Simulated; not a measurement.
# Magnetic state of 1 ML Fe on Ir(111), fcc site, 1 substrate layers from several starts

Aim: find out whether 1 ML Fe on Ir(111), fcc site, 1 substrate layers carries moments, and which collinear order costs least.

Method: PBE; plane-wave spin-polarised DFT, collinear, PAW, relaxation of atoms; PAW set soft_1.

In doubt: warnings of the run leave room for a lower electronic state (step 5), so energies may not be the lowest and differences between runs may mislead.

### Step 1. The structure

The cell holds 2 atoms: 1 Ir and 1 Fe. Cell: a = 2.709 Å, b = 2.709 Å, c = 16.095 Å, α = 90.0°, β = 90.0°, γ = 120.0°. pseudomorphic film on a typed substrate lattice, hard-sphere layer spacings, unrelaxed, 14 A of vacuum. Vacuum lies along c.

### Step 2. Coarse relaxation

The atoms that the input leaves free are moved downhill until their forces fall under the threshold; the cell stays fixed.

Contents of input.yaml:

```yaml
crystal:
  lattice:
    - [2.709068, 0.0, 0.0]
    - [-1.354534, 2.346121, 0.0]
    - [0.0, 0.0, 16.095099]
  atoms:
    - { symbol: Ir, position: [0.0, 0.0, 0.434915] }
    - { symbol: Fe, position: [0.666667, 0.333333, 0.565085], spin: 2.8 }
magnetization:
  spin_polarized: true
kpoints:
  mp_grid: { grid: [10, 10, 1] }
hamiltonian:
  xc: pbe
  pseudopotentials: { kind: paw, paw: { folder: soft_1 } }
scf:
  occupations: { method: fermi_dirac, width: 0.05 }
  lower_state_search: "off"
relax:
  adjacent_minimum: "off"
  f_tol: 0.05
  max_steps: 40
```

Run with:

```console
> dft run input.yaml --threads 4 --pin off --max-ram 8192MiB --backend cpu --events-out ev --progress --plain --runs-dir out
```

Numbers of over 12 decimals in the logs are rounded to 6 here.

The log of the run:

```text
Warning: the atoms were moved onto the symmetric positions of the space group found under crystal.symmetry.tolerance 1.0e-5 (fractional; no operation is sought that the atoms, as they stand in a round, miss by more than twice it, and no atom is moved by as much as it), and the run uses the moved positions. Before a round's move an operation carried an atom to 1.35e-6 Å from where it should land, the largest such dist [...]
Engine: dft, aarch64-unknown-linux-gnu
Pseudopotentials: kind: paw
Pseudopotential: Ir, paw, valence charge 17, recommended cutoff 420 eV (normal), soft_1/Ir.paw
Pseudopotential: Fe, paw, valence charge 16, recommended cutoff 420 eV (normal), soft_1/Fe.paw
Functional definition: PBE
  parameter kappa = 0.804
  parameter beta = 0.066725
  exchange = pbe_x(kappa = kappa, mu = beta*pi^2/3)
  correlation = pbe_c(beta = beta)
Crystal: 2 atoms, lattice volume = 102.297 Å³
Basis set: ecut = 420 eV, 2027 PW (Γ), exchange–correlation on 40×40×216 points (8 copies of the dense FFT grid, shifted against one another)
Bands: 22, of which v1, the nominal top of the filled ones, is band 17 counted from 1 (16 counted from 0)
Symmetry: 6 space group operations
Space group: P3m1 (ITA 156), of the structure as read, at distance tolerance 4.7e-5 Å
Magnetic group: BNS 156.49 (UNI 1279), of the structure as read, at distance tolerance 4.7e-5 Å
k-points: 14 of 100 (time reversal used)
Non-local potential: Ir, projectors of the file, l = 0: 3, l = 1: 2, l = 2: 2, l = 3: 1
Non-local potential: Fe, projectors of the file, l = 0: 3, l = 1: 2, l = 2: 3, l = 3: 1
PAW form: soft (Blöchl's): semilocal exchange-correlation on the pseudo side does not see the compensation charge
PAW one-centre angular grid: Ir, 590 points (default); XC on 64 Gauss nodes
PAW one-centre angular grid: Fe, 590 points (default); XC on 64 Gauss nodes
Initial density: superposition of atomic densities (neutral atoms: chi_scale 0, normalization atom)
Starting moments: Σ|m| = 2.8 μB on 1 of 2 sites
Initial wavefunctions: pseudopotential atomic-orbital guess
Functional: x = pbe(κ = 0.804, μ = 0.219515), c = pbe(β = 0.066725)
SCF iter   1: F=—  HF=-16416.336539 eV  |F-HF|=—  |Δ(HF+E_count)|=         —  Δρ=4.31e-2 (↑2.23e-2 ↓4.31e-2)  dr2=1.26e1  dr2_m=1.55e-1  M=2.429 μB ∫|m|=2.515 μB  β_m=0.30  ethr=3.10e-3  ⟨swp⟩=8.4  Hψ=3433  notcnv=0
preconditioner: auto → LDOS  [metal: Δε(μ)=0.057 eV  Ē_g=6.439 eV  σ=0.050 eV  W_gap=0.27  n_scr=10 (ndim 8)  ℏωp=15.1 eV  f_vac=0.622  D(μ)=3.66/eV (n_scr^D=12)]
spin=Collinear: LDOS preconditioning applied to the charge; magnetization (m = ρ↑ − ρ↓) channel mixes plain (no charge-response kernel on spin).
SCF iter   2: F=—  HF=-16415.715388 eV  |F-HF|=—  |Δ(HF+E_count)|=   6.21e-1  Δρ=1.91e-2 (↑1.69e-2 ↓1.91e-2)  dr2=3.78e0  dr2_m=2.86e-2  M=2.559 μB ∫|m|=2.685 μB  β_m=1.00  ethr=3.10e-3  ⟨swp⟩=2.2  Hψ=1174  notcnv=0  defer=2
SCF iter   3: F=—  HF=-16415.578847 eV  |F-HF|=—  |Δ(HF+E_count)|=   1.37e-1  Δρ=1.31e-2 (↑1.31e-2 ↓1.17e-2)  dr2=9.02e-2  dr2_m=1.29e-1  M=2.805 μB ∫|m|=2.989 μB  β_m=1.00  ethr=3.10e-3  ⟨swp⟩=2.9  Hψ=1043  notcnv=0  defer=2
SCF iter   4: F=—  HF=-16415.559192 eV  |F-HF|=—  |Δ(HF+E_count)|=   1.97e-2  Δρ=6.19e-3 (↑4.94e-3 ↓6.19e-3)  dr2=7.31e-2  dr2_m=2.54e-2  M=2.990 μB ∫|m|=3.153 μB  β_m=1.00  ethr=2.73e-4  ⟨swp⟩=3.1  Hψ=1228  notcnv=0  defer=8
SCF iter   5: F=—  HF=-16415.570875 eV  |F-HF|=—  |Δ(HF+E_count)|=   1.17e-2  Δρ=5.70e-3 (↑2.82e-3 ↓5.70e-3)  dr2=1.76e-1  dr2_m=1.02e-2  M=3.125 μB ∫|m|=3.266 μB  β_m=0.30  ethr=2.22e-4  ⟨swp⟩=2.1  Hψ=718  notcnv=0  defer=9
Mixer restart at iter 5: flushing history
spin-set hold released at iteration 5 (site moments contracting): the magnetisation degrees of freedom join the quasi-Newton model from the next iteration; the mixer history was flushed
SCF iter   6: F=—  HF=-16415.600994 eV  |F-HF|=—  |Δ(HF+E_count)|=   3.01e-2  Δρ=6.20e-3 (↑2.84e-3 ↓6.20e-3)  dr2=2.00e-1  dr2_m=1.24e-2  M=3.172 μB ∫|m|=3.306 μB  β_m=0.65  ethr=2.22e-4  ⟨swp⟩=1.9  Hψ=667  notcnv=0  defer=9
SCF iter   7: F=—  HF=-16415.628820 eV  |F-HF|=—  |Δ(HF+E_count)|=   2.78e-2  Δρ=5.71e-3 (↑2.38e-3 ↓5.71e-3)  dr2=2.00e-1  dr2_m=8.39e-3  M=3.252 μB ∫|m|=3.374 μB  β_m=0.82  ethr=2.22e-4  ⟨swp⟩=2.2  Hψ=737  notcnv=0  defer=9
SCF iter   8: F=—  HF=-16415.628655 eV  |F-HF|=—  |Δ(HF+E_count)|=   1.65e-4  Δρ=2.29e-3 (↑1.04e-3 ↓2.29e-3)  dr2=9.57e-3  dr2_m=1.49e-3  M=3.156 μB ∫|m|=3.307 μB  β_m=0.89  ethr=2.22e-4  ⟨swp⟩=2.5  Hψ=813  notcnv=0  defer=9
SCF iter   9: F=—  HF=-16415.629094 eV  |F-HF|=—  |Δ(HF+E_count)|=   4.38e-4  Δρ=1.06e-3 (↑1.06e-3 ↓6.01e-4)  dr2=4.41e-3  dr2_m=1.85e-4  M=3.166 μB ∫|m|=3.318 μB  β_m=0.69  ethr=2.90e-5  ⟨swp⟩=2.9  Hψ=1232  notcnv=0  defer=10
SCF iter  10: F=—  HF=-16415.628320 eV  |F-HF|=—  |Δ(HF+E_count)|=   7.74e-4  Δρ=5.71e-4 (↑2.45e-4 ↓5.71e-4)  dr2=9.83e-4  dr2_m=9.14e-5  M=3.160 μB ∫|m|=3.314 μB  β_m=0.85  ethr=1.34e-5  ⟨swp⟩=2.2  Hψ=990  notcnv=0  defer=10
SCF iter  11: F=—  HF=-16415.628361 eV  |F-HF|=—  |Δ(HF+E_count)|=   4.15e-5  Δρ=1.46e-4 (↑1.37e-4 ↓1.46e-4)  dr2=5.33e-5  dr2_m=5.26e-6  M=3.162 μB ∫|m|=3.318 μB  β_m=0.79  ethr=1.89e-7  ⟨swp⟩=4.1  Hψ=2448  notcnv=0
SCF iter  12: F=-16415.628330 eV  HF=-16415.628365 eV  |F-HF|=3.57e-5  |Δ(HF+E_count)|=   4.00e-6  Δρ=7.86e-5 (↑5.31e-5 ↓7.86e-5)  dr2=4.26e-5  dr2_m=1.10e-6  M=3.159 μB ∫|m|=3.316 μB  ethr=1.62e-7  ⟨swp⟩=4.8  Hψ=1984  notcnv=0
SCF 1 converged in 12 iterations: F = -16415.628330 eV  dr2 = 4.26e-5
[...]
relax step   1: F+E_penalty+E_count = -16415.62832979 eV  Δ(F+E_penalty+E_count) = +0.000e0 eV  max|allowed force component| = 5.933e-1 eV/Å  Δτ_max = 0.0000 Å  (12 SCF iters, dr2 threshold 6.25e-5 eV, accepted)
[...]
relax step   2: F+E_penalty+E_count = -16415.65415308 eV  Δ(F+E_penalty+E_count) = -2.582e-2 eV  max|allowed force component| = 7.402e-3 eV/Å  Δτ_max = 0.0426 Å  (8 SCF iters, dr2 threshold 2.20e-5 eV, accepted)
[...]
relax step   3: F+E_penalty+E_count = -16415.65416029 eV  Δ(F+E_penalty+E_count) = -7.217e-6 eV  max|allowed force component| = 7.650e-3 eV/Å  Δτ_max = 0.0000 Å  (7 SCF iters, accepted)
SCF converged after 7 iterations
Magnetization: 3.1355 μB (18.0678 up, 14.9322 down)
Absolute magnetization: 3.2769 μB (∫|ρ↑−ρ↓|, with the PAW one-centre terms)
Spin contamination: 0.2026 ħ² per cell (⟨S²⟩ above its minimum at these occupations)
Per-site moments (μB) at R_I (Å): [(0.156299, 1.050534), (2.871680, 1.050534)]
Free energy (F): -16415.654160 eV
Harris-Foulkes:  -16415.654160 eV  (|F-HF|=5.91e-8)
Internal energy: -16415.614652 eV  (E = F + TS)
E sigma→0 (E₀):  -16415.634406 eV
Entropy (-TS):   -0.039508 eV (-19.754 meV/atom)
Fermi energy:    1.943347 eV
--- Per-component energies (eV) ---
  E_band       = -949.579495
  E_kinetic    = 864.315736
  E_local      = -27978.395988  (includes V_loc(G=0)·N_el)
  E_nonlocal   = 483.374790
  E_hartree    = 13341.606613
  E_xc         = -337.194544
  E_vxc        = -393.715121  (∫ρ·V_xc dr)
  E_paw        = -10648.845235  (= ΣΔE_a)
  E_vpaw       = -608.380870  (= ΣTr[D̂ρ^β])
  E_aug_tail   = -0.000633  (compensation charges beyond the density's cutoff)
  E_ewald      = 7859.524609
  E_smearing   = -0.039508  (= −TS)
  E_closure    = -0.000000  (closes the sum)
  Σ components = -16415.654160   (vs F -16415.654160, Δ=0.00e0)
--- Forces (eV/Å), atoms counted from 1 ---
  atom   1  Ir    -0.00000000     0.00000000    -0.00757236
  atom   2  Fe    -0.00000000     0.00000000     0.00772854
  max |Σ_I F_I| component: 1.56e-4 eV/Å
--- Relaxed structure (3 steps of the walk, 3 accepted, 0 SCFs on fresh bases) ---
  F+E_penalty+E_count = -16415.65416029 eV   max|allowed force component| = 7.650e-3 eV/Å
  atoms:
    - { symbol: Ir, position: [-1.8167632923423333e-17, -1.7831513476721255e-17, 0.437563] }
    - { symbol: Fe, position: [0.666667, 0.333333, 0.562437] }
```

Elapsed: 5.5 s, on 4 threads of Arm Neoverse V1, shared host; peak memory 0.42 GiB.

Relaxation path:

```csv
step,energy less that of the first step (eV),largest force component (eV/Å)
1,0.0000,0.5933
2,-0.0258,0.0074
3,-0.0258,0.0076
```

The run keeps the 6 symmetry operations that it works with, so distortions that break them were not tested.

The atoms that moved most (Å):

```csv
atom,dx,dy,dz,length
Ir1,0.000,0.000,0.043,0.043
Fe2,0.000,0.000,-0.043,0.043
```

The relaxed structure:

```xyz
2
Lattice="2.7091 0.0000 0.0000 -1.3545 2.3461 0.0000 0.0000 0.0000 16.0951" Properties=species:S:1:pos:R:3
Ir    0.0000    0.0000    7.0426
Fe    1.3545    0.7820    9.0525
```

The relaxation ends 13 meV an atom lower, with a largest force component of 0.0076 eV/Å.

### Step 3. Relaxation

Starting from the last geometry, the atoms are relaxed further.

input.yaml, the sections that differ from step 2:

```yaml
crystal:
  lattice:
    - [2.70906759, 0.0, 0.0]
    - [-1.3545338, 2.34612135, 0.0]
    - [0.0, 0.0, 16.095099]
  atoms:
    - { symbol: Ir, position: [0.0, 0.0, 0.43756263] }
    - { symbol: Fe, position: [0.66666667, 0.33333333, 0.56243737], spin: 2.8 }
kpoints:
  mp_grid: { grid: [16, 16, 1] }
relax:
  adjacent_minimum: "off"
  f_tol: 0.01
  max_steps: 60
# magnetization, hamiltonian, scf: as in step 2
```

The log of the run:

```text
[...]
Crystal: 2 atoms, lattice volume = 102.297 Å³
Basis set: ecut = 420 eV, 2027 PW (Γ), exchange–correlation on 40×40×216 points (8 copies of the dense FFT grid, shifted against one another)
Bands: 22, of which v1, the nominal top of the filled ones, is band 17 counted from 1 (16 counted from 0)
Symmetry: 6 space group operations
[...]
k-points: 30 of 256 (time reversal used)
[...]
Starting moments: Σ|m| = 2.8 μB on 1 of 2 sites
[...]
SCF iter   1: F=—  HF=-16416.508867 eV  |F-HF|=—  |Δ(HF+E_count)|=         —  Δρ=4.42e-2 (↑2.10e-2 ↓4.42e-2)  dr2=1.25e1  dr2_m=1.74e-1  M=2.500 μB ∫|m|=2.548 μB  β_m=0.30  ethr=3.10e-3  ⟨swp⟩=8.3  Hψ=7411  notcnv=0
[...]
SCF iter  15: F=-16415.678077 eV  HF=-16415.678077 eV  |F-HF|=6.21e-8  |Δ(HF+E_count)|=   7.26e-7  Δρ=4.99e-6 (↑4.99e-6 ↓4.04e-6)  dr2=5.06e-8  dr2_m=5.44e-9  M=3.219 μB ∫|m|=3.340 μB  ethr=7.58e-9  ⟨swp⟩=4.0  Hψ=4014  notcnv=0
SCF 1 converged in 15 iterations: F = -16415.678077 eV  dr2 = 5.06e-8
[...]
relax step   1: F+E_penalty+E_count = -16415.67807745 eV  Δ(F+E_penalty+E_count) = +0.000e0 eV  max|allowed force component| = 7.454e-2 eV/Å  Δτ_max = 0.0000 Å  (15 SCF iters, dr2 threshold 2.50e-6 eV, accepted)
[...]
relax step   2: F+E_penalty+E_count = -16415.67841607 eV  Δ(F+E_penalty+E_count) = -3.386e-4 eV  max|allowed force component| = 1.137e-2 eV/Å  Δτ_max = 0.0040 Å  (7 SCF iters, dr2 threshold 3.47e-7 eV, accepted)
[...]
relax step   3: F+E_penalty+E_count = -16415.67842467 eV  Δ(F+E_penalty+E_count) = -8.607e-6 eV  max|allowed force component| = 1.790e-4 eV/Å  Δτ_max = 0.0007 Å  (5 SCF iters, accepted)
SCF converged after 5 iterations
Magnetization: 3.2260 μB (18.1130 up, 14.8870 down)
Absolute magnetization: 3.3476 μB (∫|ρ↑−ρ↓|, with the PAW one-centre terms)
[...]
Per-site moments (μB) at R_I (Å): [(0.196425, 1.053580), (2.908857, 1.053580)]
Free energy (F): -16415.678425 eV
[...]
Internal energy: -16415.645537 eV  (E = F + TS)
E sigma→0 (E₀):  -16415.661981 eV
Entropy (-TS):   -0.032888 eV (-16.444 meV/atom)
Fermi energy:    1.965069 eV
[...]
--- Forces (eV/Å), atoms counted from 1 ---
  atom   1  Ir    -0.00000000     0.00000000    -0.00026695
  atom   2  Fe     0.00000000     0.00000000     0.00009098
  max |Σ_I F_I| component: 1.76e-4 eV/Å
--- Relaxed structure (3 steps of the walk, 3 accepted, 0 SCFs on fresh bases) ---
  F+E_penalty+E_count = -16415.67842467 eV   max|allowed force component| = 1.790e-4 eV/Å
  atoms:
    - { symbol: Ir, position: [1.850371700815423e-17, -1.8503717008154228e-17, 0.437272] }
    - { symbol: Fe, position: [0.666667, 0.333333, 0.562728] }
```

Run time: 8.4 s. Hardware: 4 threads; peak memory 0.49 GiB.

Hardly anything moved in the relaxation; the energy changed by under 0.2 meV an atom.

### Step 4. Run 1 (ferro +)

The first start has every moment pointing the same way.

input.yaml, the sections that differ from step 3:

```yaml
crystal:
  lattice:
    - [2.70906759, 0.0, 0.0]
    - [-1.3545338, 2.34612135, 0.0]
    - [0.0, 0.0, 16.095099]
  atoms:
    - { symbol: Ir, position: [0.0, 0.0, 0.43727227] }
    - { symbol: Fe, position: [0.66666667, 0.33333333, 0.56272773], spin: 2.8 }
scf:
  occupations: { method: fermi_dirac, width: 0.05 }
checkpoint:
  write: ground.run
  compress: false
  write_wavefunctions: false
  write_every: 100000
# magnetization, kpoints, hamiltonian: as in step 3
# relax: removed
```

The log of the run:

```text
[...]
Crystal: 2 atoms, lattice volume = 102.297 Å³
Basis set: ecut = 420 eV, 2027 PW (Γ)
Bands: 22, of which v1, the nominal top of the filled ones, is band 17 counted from 1 (16 counted from 0)
Symmetry: 6 space group operations
[...]
k-points: 30 of 256 (time reversal used)
[...]
Starting moments: Σ|m| = 2.8 μB on 1 of 2 sites
[...]
SCF iter   1: F=—  HF=-16415.933116 eV  |F-HF|=—  |Δ(HF+E_count)|=         —  Δρ=3.89e-2 (↑2.37e-2 ↓3.89e-2)  dr2=3.47e0  dr2_m=7.61e-1  M=3.556 μB ∫|m|=3.576 μB  β_m=0.30  ethr=3.10e-3  ⟨swp⟩=8.3  Hψ=7405  notcnv=0
[...]
SCF iter  12: F=-16415.678410 eV  HF=-16415.678410 eV  |F-HF|=1.52e-8  |Δ(HF+E_count)|=   2.44e-8  Δρ=3.38e-6 (↑1.71e-6 ↓3.38e-6)  dr2=2.00e-8  dr2_m=3.11e-9  M=3.226 μB ∫|m|=3.347 μB  ethr=1.19e-10  ⟨swp⟩=1.0  Hψ=3547  notcnv=0
SCF 1 converged in 12 iterations: F = -16415.678410 eV  dr2 = 2.00e-8
[...]
SCF converged after 12 iterations
Magnetization: 3.2257 μB (18.1128 up, 14.8872 down)
Absolute magnetization: 3.3472 μB (∫|ρ↑−ρ↓|, with the PAW one-centre terms)
[...]
Per-site moments (μB) at R_I (Å): [(0.196262, 1.053579), (2.908710, 1.053579)]
Free energy (F): -16415.678410 eV
[...]
Internal energy: -16415.645518 eV  (E = F + TS)
E sigma→0 (E₀):  -16415.661964 eV
Entropy (-TS):   -0.032892 eV (-16.446 meV/atom)
Fermi energy:    1.965019 eV
[...]
```

Wall time 4 s (4 threads); peak memory 0.47 GiB; 15 s of CPU time.

Site moment by atom:

```csv
atom,site moment (μB)
Ir1,0.20
Fe2,2.91
```

The run ends ferromagnetic, with moments up to 2.91 μB.

### Step 5. Order 2, typed as antiferro q=(0,1/2,0) +−

Wavevectors q are in fractions of the reciprocal vectors of the first cell as typed.

Opposed moments come next; the k mesh has the same density, so that energies compare.

This order needs a doubled cell of 4 atoms.

input.yaml, the sections that differ from step 4:

```yaml
crystal:
  lattice:
    - [2.70906759, 0.0, 0.0]
    - [-2.7090676, 4.6922427, 0.0]
    - [0.0, 0.0, 16.095099]
  atoms:
    - { symbol: Ir, position: [0.0, 0.0, 0.43727227] }
    - { symbol: Ir, position: [0.0, 0.5, 0.43727227] }
    - { symbol: Fe, position: [0.66666667, 0.166666665, 0.56272773], spin: 2.8 }
    - { symbol: Fe, position: [0.66666667, 0.666666665, 0.56272773], spin: -2.8 }
kpoints:
  mp_grid: { grid: [16, 8, 1] }
# magnetization, hamiltonian, scf, checkpoint: as in step 4
```

The log of the run:

```text
[...]
Crystal: 4 atoms, lattice volume = 204.595 Å³
Basis set: ecut = 420 eV, 4003 PW (Γ)
Bands: 43, of which v1, the nominal top of the filled ones, is band 33 counted from 1 (32 counted from 0)
Symmetry: 2 space group operations
[...]
k-points: 41 of 128 (time reversal used)
[...]
Starting moments: Σ|m| = 5.6 μB on 2 of 4 sites
Starting magnetic order: antiferromagnet; a translation exchanges its spin sublattices: spin-degenerate at every k-point
[...]
SCF iter   1: F=—  HF=-32831.982216 eV  |F-HF|=—  |Δ(HF+E_count)|=         —  Δρ=2.66e-2 (↑2.66e-2 ↓2.66e-2)  dr2=6.29e0  dr2_m=8.32e-1  M=0.000 μB ∫|m|=6.600 μB  β_m=0.30  ethr=3.10e-3  ⟨swp⟩=9.5  Hψ=8874  notcnv=0  defer=12
[...]
SCF iter  11: F=-32831.363815 eV  HF=-32831.363815 eV  |F-HF|=4.10e-9  |Δ(HF+E_count)|=   3.53e-6  Δρ=1.63e-6 (↑1.63e-6 ↓1.63e-6)  dr2=8.56e-9  dr2_m=3.20e-9  M=0.000 μB ∫|m|=6.238 μB  ethr=1.52e-10  ⟨swp⟩=2.1  Hψ=3286  notcnv=0
SCF 1 converged in 11 iterations: F = -32831.363815 eV  dr2 = 8.56e-9
[...]
WARN: an SCF from ferromagnetic starting moments (0.00, 0.00, -2.80, -2.80 Bohr magnetons, atom by atom) was not made, by what the run has read of turns of its moments that order reads lower: the deck asks for what bars it, or types moments that do (magnetization.spin_polarized, in the input reference, names some of the keys), or the run goes by scf.lower_state_search: light, the default, which as a rule tries one only behind a close that has lost an order of both signs, or on which an open d or half-filled 4f shell of a PAW file has lost a moment that was set nearer to Hund's than to what is left; [rest of the remark cut]
SCF converged after 11 iterations
Magnetization: 0.0000 μB (33.0000 up, 33.0000 down)
Absolute magnetization: 6.2404 μB (∫|ρ↑−ρ↓|, with the PAW one-centre terms)
[...]
Per-site moments (μB) at R_I (Å): [(0.030830, 1.053579), (-0.030830, 1.053579), (2.803273, 1.053579), (-2.803273, 1.053579)]
Free energy (F): -32831.363815 eV
[...]
Internal energy: -32831.317087 eV  (E = F + TS)
E sigma→0 (E₀):  -32831.340451 eV
Entropy (-TS):   -0.046728 eV (-11.682 meV/atom)
Fermi energy:    2.018051 eV
[...]
```

Wall time 9.5 s (4 threads); peak memory 0.76 GiB.

Site moment by atom:

```csv
atom,site moment (μB)
Ir1,0.03
Ir2,-0.03
Fe3,2.80
Fe4,-2.80
```

The run ends antiferromagnetic, with moments up to 2.80 μB, 1.75 meV an atom below the first run in free energy.

### Step 6. Ranking

Lowest of the starts tried; no proof of the ground state. Ranking, by row:

```csv
typed order,final state,order kept,energy over the lowest (meV an atom),energy (meV a magnetic atom),largest moment (μB),net moment (μB a cell),atoms
"antiferro q=(0,1/2,0) +-",antiferromagnetic,yes,0,0,2.803,0,4
ferro +,ferromagnetic,yes,1.749,3.498,2.909,3.226,2
```

### Step 7. Outcome

```
lowest state found                : antiferromagnetic (typed antiferro q=(0,1/2,0) +−)
largest site moment in that state : 2.80 μB
net moment a cell in that state   : 0 μB
next state                        : ferromagnetic, 3.50 meV a magnetic atom higher
```

In words: Of the runs that finished, the antiferromagnetic state from the start «antiferro q=(0,1/2,0) +−» lies lowest, with moments up to 2.80 μB, 3.5 meV a magnetic atom below the next, a ferromagnetic state. The moments on Fe change by no more than 4 % between the orders, so they keep their size. These are free energies at a smearing of 0.05 eV.

**Limits.** Only free energies at a smearing of 0.05 eV are compared; with states at the Fermi level the differences shift at zero width. Only the starts of this study were tried, which is no proof of the ground state: further patterns and wavevectors are not in the ranking.

[Logs and program files are shortened in this print: banners, set-up blocks, solver, clock and traceback lines can be left out without a mark of their own.]

[Logs are printed without paths, hosts, clocks, repeated set-up lines and the standing remarks that a program may print on its own settings, such as how far it seeks lower states.]

[Hosts, paths, dates, database ids (printed as entryN), source tags and the programs' standing remarks are cut or masked in the printed files.]

[Where a cell is said to come from a database of computed structures, the database is the Materials Project.]
